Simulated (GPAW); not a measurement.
Entries from a set of simulations; values are calculated unless marked as measured.

```cif
data_alga3as4
_symmetry_space_group_name_H-M 'P 1'
_symmetry_Int_Tables_number 1
_cell_length_a 7.9974
_cell_length_b 7.9974
_cell_length_c 7.9974
_cell_angle_alpha 60.000
_cell_angle_beta 60.000
_cell_angle_gamma 60.000
_cell_volume 361.68
loop_
_atom_site_label
_atom_site_type_symbol
_atom_site_fract_x
_atom_site_fract_y
_atom_site_fract_z
_atom_site_occupancy
Ga1 Ga 0.99851 0.00029 0.00058 1
As2 As 0.12401 0.12421 0.12638 1
Ga3 Ga 0.00066 0.99938 0.50166 1
As4 As 0.12729 0.12432 0.62531 1
Ga5 Ga 0.99826 0.49950 0.00082 1
As6 As 0.12203 0.62488 0.12652 1
Al7 Al 0.00033 0.49841 0.50104 1
As8 As 0.12463 0.62416 0.62570 1
Ga9 Ga 0.49930 0.99887 0.99897 1
As10 As 0.62335 0.12351 0.12532 1
Al11 Al 0.50148 0.99938 0.49987 1
As12 As 0.62556 0.12584 0.62386 1
Ga13 Ga 0.49713 0.49869 0.99870 1
As14 As 0.62307 0.62377 0.12356 1
Ga15 Ga 0.49999 0.50139 0.49888 1
As16 As 0.62610 0.62518 0.62349 1
_calc_subject 'Near-edge structure at the As K edge of zinc-blende (GaAs)₁₋ₓ(AlAs)ₓ at x = 0.25'
_calc_method 'X-ray absorption from dipole matrix elements to empty bands, plane-wave PAW LDA (and 2 further levels or steps)'
_calc_program 'GPAW 26.7.0'
_calc_settings_of_one_run 'absorber element As, edge K, core hole XCH, cutoff 400 eV, 3×3×3 k-mesh, smearing width 0.04 eV, charge keyword -1 e, hole distance 7.997 Å, k mesh spectrum 4×4×4, empty bands 185, core width tabulated 2.14 eV'
_calc_cost '6 runs, 15 min in all on 4 MPI ranks of Arm Neoverse V1, shared host (the runs of this entry)'
_calc_absorber_and_edge 'As K, atom 6 of the ground-state input (counted from 1)'
_calc_surroundings '1 Al at 2.45 Å and 3 Ga at 2.45 Å (tetrahedral)'
_calc_highest_intensity_below_24_ev '4.6 eV above the zero, height 1.50'
```

[Logs are printed without paths, hosts, clocks, repeated set-up lines and the standing remarks that a program may print on its own settings, such as how far it seeks lower states.]

[Hosts, paths, dates, database ids (printed as entryN), source tags and the programs' standing remarks are cut or masked in the printed files.]

[Lists of maxima count a maximum above −3 eV only where it reaches 4 % of the highest in the window and stands out from its surroundings by 2 % of it (1.5 % where it reaches 55 %); shoulders and weaker maxima are passed over, and of the rest the first, up to two pre-edge ones and the few strongest are named.]
